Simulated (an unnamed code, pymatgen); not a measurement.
**Simulating diffraction from SrVPbI**

Wanted: positions, intensities and indices of the lines of SrVPbI. A made-up structure: cell and coordinates come from a PBE relaxation of a made-up starting structure.

Library: pymatgen 2026.9.24; kinematic powder X-ray diffraction, neutral independent atoms without anomalous dispersion, Lorentz-polarisation factor of an unpolarised beam without monochromator. For the neutron runs: kinematic powder neutron diffraction, constant wavelength, bound coherent scattering lengths of natural elements, Lorentz factor 1/(sin² θ cos θ), nuclear scattering alone.

## Run 1: X-rays of λ = 0.8361 Å

Contents of sample.cif:

```cif
data_sample
_cell_length_a 5.53924
_cell_length_b 5.53924
_cell_length_c 9.37744
_cell_angle_alpha 90.0000
_cell_angle_beta 90.0000
_cell_angle_gamma 90.0000
_space_group_name_H-M_alt 'P4/nmm'
_space_group_IT_number 129
loop_
_space_group_symop_operation_xyz
  'x,y,z'
  '-y+1/2,x+1/2,z'
  '-x,-y,z'
  'y+1/2,-x+1/2,z'
  'x+1/2,-y+1/2,-z'
  '-y,-x,-z'
  '-x+1/2,y+1/2,-z'
  'y,x,-z'
  '-x+1/2,-y+1/2,-z'
  'y,-x,-z'
  'x+1/2,y+1/2,-z'
  '-y,x,-z'
  '-x,y,z'
  'y+1/2,x+1/2,z'
  'x,-y,z'
  '-y+1/2,-x+1/2,z'
loop_
_atom_site_label
_atom_site_type_symbol
_atom_site_fract_x
_atom_site_fract_y
_atom_site_fract_z
_atom_site_occupancy
  Pb1 Pb 0.000000 0.000000 0.500000 1
  I1 I 0.000000 0.000000 0.000000 1
  Sr1 Sr 0.500000 0.000000 0.20410 1
  V1 V 0.500000 0.000000 0.53474 1
```

Contents of run.py:

```python
from pymatgen.analysis.diffraction.xrd import XRDCalculator
from pymatgen.io.cif import CifParser

s = CifParser("sample.cif", occupancy_tolerance=1.01).parse_structures(primitive=False)[0]
print(s.composition.formula, "|", len(s), "sites | density %.3f g/cm^3" % s.density)
calc = XRDCalculator(wavelength=0.8361, debye_waller_factors={"Pb": 0.45, "I": 0.67, "Sr": 0.57, "V": 0.82})
pat = calc.get_pattern(s, two_theta_range=(1, 30))
from math import pi
print("  2theta        Q        d        I  hkl")
for tt, d, i, hkls in zip(pat.x, pat.d_hkls, pat.y, pat.hkls):
    if i >= 0.1:
        print(f"{tt:8.3f} {2 * pi / d:8.4f} {d:8.4f} {i:8.2f}  " + " ".join("(" + " ".join(map(str, h["hkl"])) + ")x%d" % h["multiplicity"] for h in hkls))
```

```console
$ python run.py
```

```text
Sr2 V2 Pb2 I2 | 8 sites | density 5.456 g/cm^3
  2theta        Q        d        I  hkl
   5.110   0.6700   9.3774    25.45  (0 0 1)x2
  10.057   1.3174   4.7693    13.07  (1 0 1)x8
  10.231   1.3401   4.6887    52.05  (0 0 2)x2
  12.254   1.6041   3.9168    26.56  (1 1 0)x4
  13.284   1.7385   3.6142     3.33  (1 1 1)x8
  13.417   1.7557   3.5788     5.96  (1 0 2)x8
  15.372   2.0101   3.1258     7.50  (0 0 3)x2
  15.988   2.0902   3.0060   100.00  (1 1 2)x8
  17.363   2.2686   2.7696    69.30  (2 0 0)x4
  17.667   2.3081   2.7223     4.66  (1 0 3)x8
  18.111   2.3655   2.6562     6.17  (2 0 1)x8
  19.705   2.5717   2.4432     0.27  (1 1 3)x8
  20.105   2.6234   2.3951     4.65  (2 1 1)x16
  20.193   2.6348   2.3847    38.31  (2 0 2)x8
  20.544   2.6801   2.3444    15.93  (0 0 4)x2
  22.006   2.8686   2.1903     3.12  (2 1 2)x16
  22.330   2.9103   2.1590     0.59  (1 0 4)x8
  23.269   3.0310   2.0730    10.17  (2 0 3)x8
  23.990   3.1235   2.0116    18.27  (1 1 4)x8
  24.651   3.2083   1.9584    26.16  (2 2 0)x4
  24.869   3.2363   1.9415     3.44  (2 1 3)x16
  25.191   3.2775   1.9171     2.58  (2 2 1)x8
  26.684   3.4683   1.8116     1.03  (3 0 1)x8
  26.751   3.4769   1.8071    17.10  (2 2 2)x8
  27.021   3.5114   1.7894    28.88  (2 0 4)x8
  27.222   3.5370   1.7764     0.16  (1 0 5)x8
  27.615   3.5870   1.7517     6.72  (3 1 0)x8
  28.102   3.6490   1.7219     1.44  (3 1 1)x16
  28.167   3.6573   1.7180     0.73  (3 0 2)x8
  28.425   3.6900   1.7027     0.61  (2 1 4)x16
  28.616   3.7144   1.6916     3.57  (1 1 5)x8
  29.180   3.7860   1.6596     5.25  (2 2 3)x8
[... 1 lines left out ...]
```

Time and hardware: 0.9 s on 4 threads of AMD EPYC 9R45 96-Core Processor (Zen 5), with other jobs on the host, peak memory 0.17 GiB.

33 lines are printed; the strongest is 112 at 15.99° (d = 3.006 Å).

## Run 2: X-rays of λ = 0.8361 Å

Changes to sample.cif:

```diff
@@ -36 +36 @@
-  I1 I 0.000000 0.000000 0.000000 1
+  I1 I 0.000000 0.000000 0.000000 0.95
```

```console
$ python run.py
```

```text
Sr2 V2 Pb2 I1.9 | 8 sites | density 5.382 g/cm^3
  2theta        Q        d        I  hkl
   5.110   0.6700   9.3774    29.88  (0 0 1)x2
  10.057   1.3174   4.7693    13.54  (1 0 1)x8
  10.231   1.3401   4.6887    51.68  (0 0 2)x2
  12.254   1.6041   3.9168    25.69  (1 1 0)x4
  13.284   1.7385   3.6142     4.34  (1 1 1)x8
  13.417   1.7557   3.5788     6.17  (1 0 2)x8
  15.372   2.0101   3.1258     8.30  (0 0 3)x2
  15.988   2.0902   3.0060   100.00  (1 1 2)x8
  17.363   2.2686   2.7696    69.89  (2 0 0)x4
  17.667   2.3081   2.7223     4.83  (1 0 3)x8
  18.111   2.3655   2.6562     7.17  (2 0 1)x8
  19.705   2.5717   2.4432     0.15  (1 1 3)x8
  20.105   2.6234   2.3951     4.82  (2 1 1)x16
  20.193   2.6348   2.3847    38.06  (2 0 2)x8
  20.544   2.6801   2.3444    15.99  (0 0 4)x2
  22.006   2.8686   2.1903     3.23  (2 1 2)x16
  22.330   2.9103   2.1590     0.61  (1 0 4)x8
  23.269   3.0310   2.0730    11.24  (2 0 3)x8
  23.990   3.1235   2.0116    18.05  (1 1 4)x8
  24.651   3.2083   1.9584    26.39  (2 2 0)x4
  24.869   3.2363   1.9415     3.57  (2 1 3)x16
  25.191   3.2775   1.9171     2.99  (2 2 1)x8
  26.684   3.4683   1.8116     1.07  (3 0 1)x8
  26.751   3.4769   1.8071    17.00  (2 2 2)x8
  27.021   3.5114   1.7894    29.00  (2 0 4)x8
  27.222   3.5370   1.7764     0.17  (1 0 5)x8
  27.615   3.5870   1.7517     6.54  (3 1 0)x8
  28.102   3.6490   1.7219     1.78  (3 1 1)x16
  28.167   3.6573   1.7180     0.75  (3 0 2)x8
  28.425   3.6900   1.7027     0.64  (2 1 4)x16
  28.616   3.7144   1.6916     4.00  (1 1 5)x8
  29.180   3.7860   1.6596     5.79  (2 2 3)x8
[... 1 lines left out ...]
```

Time and hardware: 0.88 s on 4 threads of AMD EPYC 9R45 96-Core Processor (Zen 5), on a shared host, peak memory 0.17 GiB.

33 lines are printed; the strongest is 112 at 15.99° (d = 3.006 Å), with vacancies on the I site 2, x = 0.05.

## Run 3: X-rays of λ = 0.8361 Å

Changes to sample.cif:

```diff
@@ -36 +36 @@
-  I1 I 0.000000 0.000000 0.000000 0.95
+  I1 I 0.000000 0.000000 0.000000 0.85
```

```console
$ python run.py
```

```text
Sr2 V2 Pb2 I1.7 | 8 sites | density 5.236 g/cm^3
  2theta        Q        d        I  hkl
   5.110   0.6700   9.3774    40.41  (0 0 1)x2
  10.057   1.3174   4.7693    14.56  (1 0 1)x8
  10.231   1.3401   4.6887    50.88  (0 0 2)x2
  12.254   1.6041   3.9168    23.92  (1 1 0)x4
  13.284   1.7385   3.6142     6.91  (1 1 1)x8
  13.417   1.7557   3.5788     6.63  (1 0 2)x8
  15.372   2.0101   3.1258    10.13  (0 0 3)x2
  15.988   2.0902   3.0060   100.00  (1 1 2)x8
  17.363   2.2686   2.7696    71.14  (2 0 0)x4
  17.667   2.3081   2.7223     5.19  (1 0 3)x8
  18.111   2.3655   2.6562     9.55  (2 0 1)x8
  20.105   2.6234   2.3951     5.18  (2 1 1)x16
  20.193   2.6348   2.3847    37.56  (2 0 2)x8
  20.544   2.6801   2.3444    16.12  (0 0 4)x2
  22.006   2.8686   2.1903     3.47  (2 1 2)x16
  22.330   2.9103   2.1590     0.66  (1 0 4)x8
  23.269   3.0310   2.0730    13.65  (2 0 3)x8
  23.990   3.1235   2.0116    17.61  (1 1 4)x8
  24.651   3.2083   1.9584    26.88  (2 2 0)x4
  24.869   3.2363   1.9415     3.83  (2 1 3)x16
  25.191   3.2775   1.9171     3.95  (2 2 1)x8
  26.684   3.4683   1.8116     1.15  (3 0 1)x8
  26.751   3.4769   1.8071    16.79  (2 2 2)x8
  27.021   3.5114   1.7894    29.26  (2 0 4)x8
  27.222   3.5370   1.7764     0.18  (1 0 5)x8
  27.615   3.5870   1.7517     6.16  (3 1 0)x8
  28.102   3.6490   1.7219     2.61  (3 1 1)x16
  28.167   3.6573   1.7180     0.81  (3 0 2)x8
  28.425   3.6900   1.7027     0.68  (2 1 4)x16
  28.616   3.7144   1.6916     4.99  (1 1 5)x8
  29.180   3.7860   1.6596     7.02  (2 2 3)x8
  29.520   3.8291   1.6409    37.06  (3 1 2)x16
```

It took 0.9 s on 4 threads of AMD EPYC 9R45 96-Core Processor (Zen 5) (shared host), peak memory 0.17 GiB.

32 lines are printed; the strongest is 112 at 15.99° (d = 3.006 Å), with vacancies on the I site 2, x = 0.15.

## Run 4: X-rays of λ = 0.8361 Å

Changes to sample.cif:

```diff
@@ -36 +36 @@
-  I1 I 0.000000 0.000000 0.000000 0.85
+  I1 I 0.000000 0.000000 0.000000 0.7
```

```console
$ python run.py
```

```text
Sr2 V2 Pb2 I1.4 | 8 sites | density 5.016 g/cm^3
  2theta        Q        d        I  hkl
   5.110   0.6700   9.3774    61.21  (0 0 1)x2
  10.057   1.3174   4.7693    16.32  (1 0 1)x8
  10.231   1.3401   4.6887    49.59  (0 0 2)x2
  12.254   1.6041   3.9168    21.13  (1 1 0)x4
  13.284   1.7385   3.6142    12.43  (1 1 1)x8
  13.417   1.7557   3.5788     7.43  (1 0 2)x8
  15.372   2.0101   3.1258    13.52  (0 0 3)x2
  15.988   2.0902   3.0060   100.00  (1 1 2)x8
  17.363   2.2686   2.7696    73.23  (2 0 0)x4
  17.667   2.3081   2.7223     5.82  (1 0 3)x8
  18.111   2.3655   2.6562    14.20  (2 0 1)x8
  20.105   2.6234   2.3951     5.81  (2 1 1)x16
  20.193   2.6348   2.3847    36.73  (2 0 2)x8
  20.544   2.6801   2.3444    16.34  (0 0 4)x2
  22.006   2.8686   2.1903     3.89  (2 1 2)x16
  22.330   2.9103   2.1590     0.74  (1 0 4)x8
  23.269   3.0310   2.0730    18.15  (2 0 3)x8
  23.990   3.1235   2.0116    16.88  (1 1 4)x8
  24.651   3.2083   1.9584    27.69  (2 2 0)x4
  24.869   3.2363   1.9415     4.30  (2 1 3)x16
  25.191   3.2775   1.9171     5.82  (2 2 1)x8
  25.759   3.3502   1.8755     0.22  (0 0 5)x2
  26.684   3.4683   1.8116     1.28  (3 0 1)x8
  26.751   3.4769   1.8071    16.44  (2 2 2)x8
  27.021   3.5114   1.7894    29.68  (2 0 4)x8
  27.222   3.5370   1.7764     0.20  (1 0 5)x8
  27.615   3.5870   1.7517     5.56  (3 1 0)x8
  28.102   3.6490   1.7219     4.32  (3 1 1)x16
  28.167   3.6573   1.7180     0.91  (3 0 2)x8
  28.425   3.6900   1.7027     0.77  (2 1 4)x16
  28.616   3.7144   1.6916     6.86  (1 1 5)x8
  29.180   3.7860   1.6596     9.31  (2 2 3)x8
[... 1 lines left out ...]
```

It took 0.85 s on 4 threads of AMD EPYC 9R45 96-Core Processor (Zen 5), on a shared host, peak memory 0.17 GiB.

33 lines are printed; the strongest is 112 at 15.99° (d = 3.006 Å), with vacancies on the I site 2, x = 0.3.

## Run 5: neutrons of λ = 1.494 Å

Changes to sample.cif:

```diff
@@ -36 +36 @@
-  I1 I 0.000000 0.000000 0.000000 0.7
+  I1 I 0.000000 0.000000 0.000000 1
```

Contents of run.py:

```python
from pymatgen.analysis.diffraction.neutron import NDCalculator
from pymatgen.io.cif import CifParser

s = CifParser("sample.cif", occupancy_tolerance=1.01).parse_structures(primitive=False)[0]
print(s.composition.formula, "|", len(s), "sites | density %.3f g/cm^3" % s.density)
calc = NDCalculator(wavelength=1.494, debye_waller_factors={"Pb": 0.69, "I": 1.01, "Sr": 0.89, "V": 1.51})
pat = calc.get_pattern(s, two_theta_range=(5, 55))
from math import pi
print("  2theta        Q        d        I  hkl")
for tt, d, i, hkls in zip(pat.x, pat.d_hkls, pat.y, pat.hkls):
    if i >= 0.1:
        print(f"{tt:8.3f} {2 * pi / d:8.4f} {d:8.4f} {i:8.2f}  " + " ".join("(" + " ".join(map(str, h["hkl"])) + ")x%d" % h["multiplicity"] for h in hkls))
```

```console
$ python run.py
```

```text
Sr2 V2 Pb2 I2 | 8 sites | density 5.456 g/cm^3
  2theta        Q        d        I  hkl
   9.138   0.6700   9.3774     1.75  (0 0 1)x2
  18.022   1.3174   4.7693    26.90  (1 0 1)x8
  18.335   1.3401   4.6887    10.05  (0 0 2)x2
  21.989   1.6041   3.9168    12.67  (1 1 0)x4
  23.856   1.7385   3.6142    14.16  (1 1 1)x8
  24.096   1.7557   3.5788     4.37  (1 0 2)x8
  27.652   2.0101   3.1258     5.26  (0 0 3)x2
  28.778   2.0902   3.0060   100.00  (1 1 2)x8
  31.294   2.2686   2.7696    44.07  (2 0 0)x4
  31.853   2.3081   2.7223     3.48  (1 0 3)x8
  32.667   2.3655   2.6562     0.61  (2 0 1)x8
  36.347   2.6234   2.3951    13.30  (2 1 1)x16
  36.511   2.6348   2.3847    10.32  (2 0 2)x8
  37.161   2.6801   2.3444    10.33  (0 0 4)x2
  39.881   2.8686   2.1903     3.22  (2 1 2)x16
  40.486   2.9103   2.1590     5.21  (1 0 4)x8
  42.244   3.0310   2.0730     9.27  (2 0 3)x8
  43.598   3.1235   2.0116    14.81  (1 1 4)x8
  44.845   3.2083   1.9584    21.76  (2 2 0)x4
  45.258   3.2363   1.9415     3.49  (2 1 3)x16
  45.867   3.2775   1.9171     0.34  (2 2 1)x8
  46.943   3.3502   1.8755     0.17  (0 0 5)x2
  48.703   3.4683   1.8116     3.74  (3 0 1)x8
  48.833   3.4769   1.8071     5.90  (2 2 2)x8
  49.349   3.5114   1.7894    23.82  (2 0 4)x8
  49.733   3.5370   1.7764     0.12  (1 0 5)x8
  50.485   3.5870   1.7517     4.98  (3 1 0)x8
  51.422   3.6490   1.7219     6.51  (3 1 1)x16
  51.546   3.6573   1.7180     0.98  (3 0 2)x8
  52.042   3.6900   1.7027     6.37  (2 1 4)x16
  52.412   3.7144   1.6916     9.23  (1 1 5)x8
  53.502   3.7860   1.6596     5.97  (2 2 3)x8
[... 1 lines left out ...]
```

Run time: 0.89 s on 4 threads of AMD EPYC 9R45 96-Core Processor (Zen 5), with other jobs on the host, peak memory 0.17 GiB.

33 lines are printed; the strongest is 112 at 28.78° (d = 3.006 Å).

**Reading.** The cell of run 1 is tetragonal, P4/nmm. In the true structure no condition holds for general hkl: the lattice is primitive. Further conditions: hk0: h+k=2n (conditions on zones mark glide planes, those on rows screw axes). Absences alone leave P4/n and P4/nmm; intensities must choose among them.

[Logs are printed without paths, hosts, clocks, repeated set-up lines and the standing remarks that a program may print on its own settings, such as how far it seeks lower states.]

[A formula made up here can match a known compound.]
